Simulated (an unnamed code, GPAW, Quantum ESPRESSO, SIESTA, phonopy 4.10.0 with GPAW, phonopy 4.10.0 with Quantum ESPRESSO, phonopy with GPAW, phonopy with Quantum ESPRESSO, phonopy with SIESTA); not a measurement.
**Cs3HO (Pm-3m): frozen phonons in the unit cell**

Aim: the zone-centre modes of Cs3HO (Pm-3m) from the forces on displaced atoms, in more than one program.

Method: DFT LDA, scalar-relativistic, plane waves, JTH PAW pseudopotentials (first level), in Quantum ESPRESSO 7.5.

This is a report of a sequence of runs, with most program output left out.

The structure was built from a prototype and need not be the compound's stable phase.

## (1) The starting structure

Symmetry: Pm-3m, No. 221, cubic system. The conventional cell has a = 5.833 Å, b = 5.833 Å, c = 5.833 Å, α = 90.00°, β = 90.00°, γ = 90.00°. Nearest to H lie 12 Cs at 4.12 Å. O has 6 Cs at 2.92 Å nearest. Cs has 2 O at 2.92 Å nearest. Farther neighbours and most contacts between anions are not listed.

## (2) A first look

A cheap run with smearing and empty bands tells whether the crystal has a gap, which sets the smearing width and the k meshes later on.

This step: DFT PBEsol, scalar-relativistic, plane waves, PAW; PAW set soft_1 (unnamed code).

input.yaml reads:

```yaml
crystal:
  lattice:
    - [5.833, 0.0, 0.0]
    - [0.0, 5.833, 0.0]
    - [0.0, 0.0, 5.833]
  atoms:
    - { symbol: H, position: [0.0, 0.0, 0.0] }
    - { symbol: O, position: [0.5, 0.5, 0.5] }
    - { symbol: Cs, position: [0.5, 0.5, 0.0] }
    - { symbol: Cs, position: [0.5, 0.0, 0.5] }
    - { symbol: Cs, position: [0.0, 0.5, 0.5] }
kpoints:
  mp_grid: { grid: [4, 4, 4] }
hamiltonian:
  xc: pbesol
  pseudopotentials: { kind: paw, paw: { folder: soft_1 }, xc_functional: pbe }
scf:
  occupations: { method: gaussian, width: 0.1 }
output:
  forces: true
  stress: true
  eigenvalues: true
```

Run with:

```console
> dft run input.yaml --threads 2 --pin off --max-ram 5120MiB --backend cpu --events-out ev --progress --plain --runs-dir out
```

Wall time 2.9 s (2 threads of Arm Neoverse V1, shared host); peak memory 0.41 GiB; 5.3 s of CPU time.

Worked out from the results:

| Quantity | Value |
| --- | --- |
| pressure | -0.9920 GPa |
| gap on the k-mesh | 0.8620 eV |
| volume per atom | 39.69 Å³ |

A gap of 0.86 eV opens on this mesh, so the crystal is taken as an insulator; the start stands at -0.99 GPa.

## (3) The level's own cell, Quantum ESPRESSO LDA

A level has its own equilibrium cell, which is sought here; levels that aren't relaxed below take the first one's cell. Plane waves with JTH PAW potentials: the basis doesn't move with the atoms and converges with the cutoff.

This step: DFT LDA, scalar-relativistic, plane waves, JTH PAW pseudopotentials (Quantum ESPRESSO 7.5).

relax.py reads:

```python
import os
import numpy as np
from ase.io import read, write
from ase.calculators.espresso import Espresso, EspressoProfile
from ase.constraints import FixSymmetry
from ase.optimize import BFGS
from ase.filters import FrechetCellFilter

def calculator(label):
    return Espresso(profile=EspressoProfile(command='mpirun -n 2 pw.x -nk 2', pseudo_dir=os.path.abspath('pseudo')), directory=label,
                    pseudopotentials={'H': 'H.upf', 'O': 'O.upf', 'Cs': 'Cs.upf'}, kpts=(4, 4, 4),
                    input_data=dict(ecutwfc=68.0, ecutrho=340.0, occupations='smearing', smearing='gaussian', degauss=0.002, conv_thr=1e-10,
                                    mixing_beta=0.7, electron_maxstep=200, tprnfor=True, tstress=True))

atoms = read('POSCAR')
atoms.set_constraint(FixSymmetry(atoms, symprec=1e-3))
atoms.calc = calculator('relax')
opt = BFGS(FrechetCellFilter(atoms), trajectory='relax.traj')
if not opt.run(fmax=0.002, steps=80):
    raise RuntimeError('relaxation not converged')
print('cell', atoms.cell.cellpar().round(4), 'volume per atom', round(atoms.get_volume() / len(atoms), 4))
```

POSCAR reads:

```
H  O  Cs
 1.0000000000000000
     5.8330000000000002    0.0000000000000000    0.0000000000000000
     0.0000000000000000    5.8330000000000002    0.0000000000000000
     0.0000000000000000    0.0000000000000000    5.8330000000000002
 H   O   Cs 
   1   1   3
Direct
  0.0000000000000000  0.0000000000000000  0.0000000000000000
  0.5000000000000000  0.5000000000000000  0.5000000000000000
  0.5000000000000000  0.5000000000000000  0.0000000000000000
  0.5000000000000000  0.0000000000000000  0.5000000000000000
  0.0000000000000000  0.5000000000000000  0.5000000000000000
```

Run with:

```console
> python relax.py
```

Hardware: 2 MPI ranks.

The steps of the relaxation:

```
step  energy less that of the first step (eV)  volume (Å³)
   1                                   0.0000       198.46
   2                                  -0.0072       197.76
   3                                  -0.1273       175.40
   4                                  -0.1276       176.23
   5                                  -0.1276       176.11
```

```csv
"conventional cell, symmetrised",before,after,change
a (Å),5.833,5.605,-3.9 %
b (Å),5.833,5.605,-3.9 %
c (Å),5.833,5.605,-3.9 %
volume (Å³/atom),39.69,35.22,-11.3 %
```

The relaxed structure:

```xyz
5
Lattice="5.6052 0.0000 0.0000 0.0000 5.6052 0.0000 0.0000 0.0000 5.6052" Properties=species:S:1:pos:R:3 pbc="T T T"
H     0.0000    0.0000    0.0000
O     2.8026    2.8026    2.8026
Cs    2.8026    2.8026    0.0000
Cs    2.8026    0.0000    2.8026
Cs    0.0000    2.8026    2.8026
```

Numbers from this step:

```
volume per atom : 35.22 Å³
```

The cutoff is raised for this step, since the stress converges more slowly than the forces and a low one would shrink the cell.

## (4) Displaced cells, Quantum ESPRESSO LDA (own cell)

At the zone centre all cells move alike, so single atoms of the unit cell are moved, by 0.02 Å along the few directions that symmetry leaves unlike.

forces.py reads:

```python
import os
import numpy as np
from ase.io import read, write
from ase.calculators.espresso import Espresso, EspressoProfile
from glob import glob

def calculator(label):
    return Espresso(profile=EspressoProfile(command='mpirun -n 2 pw.x -nk 2', pseudo_dir=os.path.abspath('pseudo')), directory=label,
                    pseudopotentials={'H': 'H.upf', 'O': 'O.upf', 'Cs': 'Cs.upf'}, kpts=(4, 4, 4),
                    input_data=dict(ecutwfc=50.0, ecutrho=250.0, occupations='smearing', smearing='gaussian', degauss=0.002, conv_thr=1e-10,
                                    mixing_beta=0.7, electron_maxstep=200, tprnfor=True, tstress=False))

forces = []
for name in sorted(glob('POSCAR-*')):
    atoms = read(name, format='vasp')
    atoms.calc = calculator(name.replace('POSCAR', 'disp'))
    forces.append(atoms.get_forces())
    print(name, 'energy', round(atoms.get_potential_energy(), 6), 'eV  largest force', round(float(abs(forces[-1]).max()), 5), 'eV/A', flush=True)
np.save('forces.npy', np.array(forces))
```

POSCAR reads:

```
H  O  Cs
 1.0000000000000000
     5.6052399000000026    0.0000000000000000    0.0000000000000000
     0.0000000000000000    5.6052399000000026    0.0000000000000000
     0.0000000000000000    0.0000000000000000    5.6052399000000026
 H   O   Cs 
   1   1   3
Direct
  0.0000000000000000  0.0000000000000000  0.0000000000000000
  0.5000000000000000  0.5000000000000000  0.5000000000000000
  0.5000000000000000  0.5000000000000000  0.0000000000000000
  0.5000000000000000  0.0000000000000000  0.5000000000000000
  0.0000000000000000  0.5000000000000000  0.5000000000000000
```

displace.py reads:

```python
import phonopy
from phonopy.interface.calculator import read_crystal_structure, write_supercells_with_displacements

cell, info = read_crystal_structure('POSCAR', interface_mode='vasp')
ph = phonopy.Phonopy(cell, supercell_matrix=[1, 1, 1], primitive_matrix='P')
ph.generate_displacements(distance=0.02)
write_supercells_with_displacements('vasp', ph.supercell, ph.supercells_with_displacements)
ph.save('phonopy_disp.yaml')
print(len(ph.supercells_with_displacements), 'displaced supercells of', len(ph.supercell), 'atoms')
```

Run with:

```console
> python displace.py
> python forces.py
```

The largest force components lie between 0.0038 and 0.040 eV/Å; forces this small want a tight SCF. The forces are taken at 50 Ry, well under the cutoff of the relaxation, so they carry a larger basis error.

## (5) Force constants by phonopy, Quantum ESPRESSO LDA (own cell)

Forces over shifts give the constants, symmetry fills in the rest, and the drift of the forces is removed so that the acoustic modes vanish at Γ.

phonons.py reads:

```python
import numpy as np
import phonopy

ph = phonopy.load('phonopy_disp.yaml', produce_fc=False, is_nac=False)
f = np.load('forces.npy')
ph.forces = f - f.mean(axis=1, keepdims=True)
ph.produce_force_constants()
ph.symmetrize_force_constants()
ph.run_qpoints([[0, 0, 0]])
print('THz', np.round(ph.qpoints.frequencies[0], 3))
ph.set_irreps([0, 0, 0], degeneracy_tolerance=0.05)
ph.show_irreps()
```

Run with:

```console
> python phonons.py
```

Worked out from the results:

| Property | Result |
| --- | --- |
| highest optical zone-centre mode (no LO-TO term) | 109.1 cm⁻¹ |
| lowest optical zone-centre mode | -162.2 cm⁻¹ |

No LO-TO term; unit eigenvectors of the mass-weighted matrix. Modes at Γ, with each element's share of the kinetic energy (negative means imaginary):

| mode | frequency (cm⁻¹) | symmetry | H % | O % | Cs % |
| --- | --- | --- | --- | --- | --- |
| 1 | -162.2 | T1u | 73 | 16 | 11 |
| 2 | -162.2 | T1u | 73 | 16 | 11 |
| 3 | -162.2 | T1u | 73 | 16 | 11 |
| 4 | -43.5 | T1u | 27 | 54 | 19 |
| 5 | -43.5 | T1u | 27 | 54 | 19 |
| 6 | -43.5 | T1u | 27 | 54 | 19 |
| 7 | -34.1 | T2u | 0 | 0 | 100 |
| 8 | -34.1 | T2u | 0 | 0 | 100 |
| 9 | -34.1 | T2u | 0 | 0 | 100 |
| 10 | 0.0 | T1u | 0 | 4 | 96 |
| 11 | 0.0 | T1u | 0 | 4 | 96 |
| 12 | 0.0 | T1u | 0 | 4 | 96 |
| 13 | 109.1 | T1u | 0 | 26 | 74 |
| 14 | 109.1 | T1u | 0 | 26 | 74 |
| 15 | 109.1 | T1u | 0 | 26 | 74 |

Displacements in mode 3 (-162.2 cm⁻¹), the largest set to 1:
```
H1   1.00  0.00  0.00
O2   0.12  0.00  0.00
Cs3 -0.02  0.00  0.00
Cs4 -0.02  0.00  0.00
Cs5  0.02  0.00  0.00
```

Displacements in mode 5 (-43.5 cm⁻¹), the largest set to 1:
```
H1  -1.00 -0.06 -0.01
O2   0.36  0.02  0.00
Cs3 -0.04  0.00  0.00
Cs4 -0.04  0.00  0.00
Cs5  0.05  0.00  0.00
```

The lowest optical mode at Γ is imaginary, 162i cm⁻¹.

## (6) Forces on displaced atoms, GPAW LDA

Plane waves don't move with the atoms and converge with the cutoff; the PAW setups add fixed atomic parts.

This step: DFT LDA, scalar-relativistic, plane waves, GPAW PAW setups (GPAW 26.7.0).

forces.py reads:

```python
import os
import numpy as np
from ase.io import read, write
from gpaw import GPAW, PW, FermiDirac
from glob import glob
from ase.parallel import parprint, world

def calculator(label):
    return GPAW(mode=PW(650), xc='LDA', kpts={'size': (4, 4, 4), 'gamma': True}, occupations=FermiDirac(0.01),
                convergence={'forces': 1e-4, 'density': 1e-7}, maxiter=200, txt=label + '.txt')

forces = []
for name in sorted(glob('POSCAR-*')):
    atoms = read(name, format='vasp')
    atoms.calc = calculator(name.replace('POSCAR', 'disp'))
    forces.append(atoms.get_forces())
    parprint(name, 'energy', round(atoms.get_potential_energy(), 6), 'eV  largest force', round(float(abs(forces[-1]).max()), 5), 'eV/A', flush=True)
if world.rank == 0:
    np.save('forces.npy', np.array(forces))
```

POSCAR is that of step 4.

displace.py is that of step 4.

Run with:

```console
> python displace.py
> mpirun -n 2 gpaw python forces.py
```

Hardware: 2 MPI ranks.

Numbers from this step:

```yaml
net_force_left_over_by_displaced_cell: 0, 0, 2.00e-5 eV/Å
```

The largest force components lie between 0.0038 and 0.038 eV/Å; forces this small want a tight SCF.

## (7) From forces to phonons, GPAW LDA

phonons.py is that of step 5.

Run with:

```console
> python phonons.py
```

Numbers from this step:

```yaml
highest_optical_zone_centre_mode_no_lo_to_term: 105.0 cm⁻¹
lowest_optical_zone_centre_mode: -163.9 cm⁻¹
```

No LO-TO term; unit eigenvectors of the mass-weighted matrix. The modes at Γ (shares of kinetic energy by element, %) (negative means imaginary):

```csv
mode,frequency (cm⁻¹),symmetry,H %,O %,Cs %
1,-163.9,T1u,73,16,11
2,-163.9,T1u,73,16,11
3,-163.9,T1u,73,16,11
4,-47.4,T1u,26,58,17
5,-47.4,T1u,26,58,17
6,-47.4,T1u,26,58,17
7,-34.0,T2u,0,0,100
8,-34.0,T2u,0,0,100
9,-34.0,T2u,0,0,100
10,0.0,T1u,0,4,96
11,0.0,T1u,0,4,96
12,0.0,T1u,0,4,96
13,105.0,T1u,1,23,77
14,105.0,T1u,1,23,77
15,105.0,T1u,1,23,77
```

Displacements in mode 1 (-163.9 cm⁻¹), the largest set to 1:
```
H1   0.00  0.05  1.00
O2   0.00  0.01  0.12
Cs3  0.00  0.00  0.02
Cs4  0.00  0.00 -0.02
Cs5  0.00  0.00 -0.02
```

Displacements in mode 13 (105.0 cm⁻¹), the largest set to 1:
```
H1  -0.62  0.01  0.01
O2  -1.00  0.02  0.01
Cs3 -0.22  0.00  0.00
Cs4 -0.22 -0.01  0.00
Cs5  0.56  0.00  0.00
```

The highest optical mode goes from 109 cm⁻¹ in the first level to 105 cm⁻¹ in the same cell.

## (8) Side by side: Quantum ESPRESSO LDA JTH PAW 50 (own cell) and GPAW LDA 650

Both runs label their modes, so like is set beside like.

Numbers from this step:

```
root-mean-square difference : 2.94 cm⁻¹
largest difference          : 4.1 cm⁻¹
```

Optical modes, paired by symmetry label. Frequencies side by side, by row:

```
q (reciprocal lattice)  mode  Quantum ESPRESSO LDA JTH PAW 50 (own cell) (cm⁻¹)  GPAW LDA 650 (cm⁻¹)
                 0 0 0     1                                             -162.2               -163.9
                 0 0 0     2                                             -162.2               -163.9
                 0 0 0     3                                             -162.2               -163.9
                 0 0 0     4                                              -43.5               -47.35
                 0 0 0     5                                              -43.5               -47.35
                 0 0 0     6                                              -43.5               -47.35
                 0 0 0     7                                             -34.12                  -34
                 0 0 0     8                                             -34.12                  -34
                 0 0 0     9                                             -34.12                  -34
                 0 0 0    13                                              109.1                  105
                 0 0 0    14                                              109.1                  105
                 0 0 0    15                                              109.1                  105
```

The largest difference on the solved modes is 4.1 cm⁻¹, 2.5 % of the first level's largest frequency in size, on a mode that goes from 109 to 105 cm⁻¹.

## (9) The level's own cell, SIESTA PBEsol DZP

A level has its own equilibrium cell, which is sought here; levels that aren't relaxed below take the first one's cell. Strictly confined atomic orbitals (DZP) keep the basis small; forces then carry an error of the basis and a ripple from the real-space grid.

This step: DFT PBEsol, numerical atomic orbitals (DZP), PseudoDojo norm-conserving pseudopotentials converted to PSML (SIESTA 5.4.2).

relax.py reads:

```python
import os
import numpy as np
from ase.io import read, write
from ase.units import Rydberg
from ase.calculators.siesta import Siesta
from ase.calculators.siesta.parameters import Species
from ase.constraints import FixSymmetry
from ase.optimize import BFGS
from ase.filters import FrechetCellFilter

def calculator(label):
    return Siesta(label='siesta', directory=label, command='mpirun -n 2 siesta < PREFIX.fdf > PREFIX.out', xc='PBEsol', basis_set='DZP',
                  energy_shift=0.002 * Rydberg, mesh_cutoff=800 * Rydberg, spin='non-polarized', pseudo_path=os.path.abspath('pseudo'), symlink_pseudos=True,
                  species=[Species(symbol=e, basis_set='DZP', pseudopotential=e + '.psml') for e in ['H', 'O', 'Cs']],
                  fdf_arguments={'kgrid.MonkhorstPack': ['4 0 0 0.0', '0 4 0 0.0', '0 0 4 0.0'], 'SCF.DM.Tolerance': 1e-6, 'MaxSCFIterations': 200, 'SCF.MustConverge': True,
                                 'ElectronicTemperature': '0.01 eV', 'SCF.Mixer.Weight': 0.2, 'SCF.Mixer.History': 8, 'Diag.ParallelOverK': True,
                                 'Grid.CellSampling': ['0.5 0.5 0.0', '0.5 0.0 0.5', '0.0 0.5 0.5']})

atoms = read('POSCAR')
atoms.set_constraint(FixSymmetry(atoms, symprec=1e-3))
atoms.calc = calculator('relax')
opt = BFGS(FrechetCellFilter(atoms), trajectory='relax.traj')
if not opt.run(fmax=0.002, steps=80):
    raise RuntimeError('relaxation not converged')
print('cell', atoms.cell.cellpar().round(4), 'volume per atom', round(atoms.get_volume() / len(atoms), 4))
```

POSCAR is that of step 6.

Run with:

```console
> python relax.py
```

The run was cut off at its time limit.

The time allotted to this level ran out, so this level gives no phonons.

[end of part 1 of 2]

[Host names and launcher messages were left out of these logs when they were recorded.]

[Logs are printed without paths, hosts, clocks, repeated set-up lines and the standing remarks that a program may print on its own settings, such as how far it seeks lower states.]

[Hosts, paths, dates, database ids (printed as entryN), source tags and the programs' standing remarks are cut or masked in the printed files.]
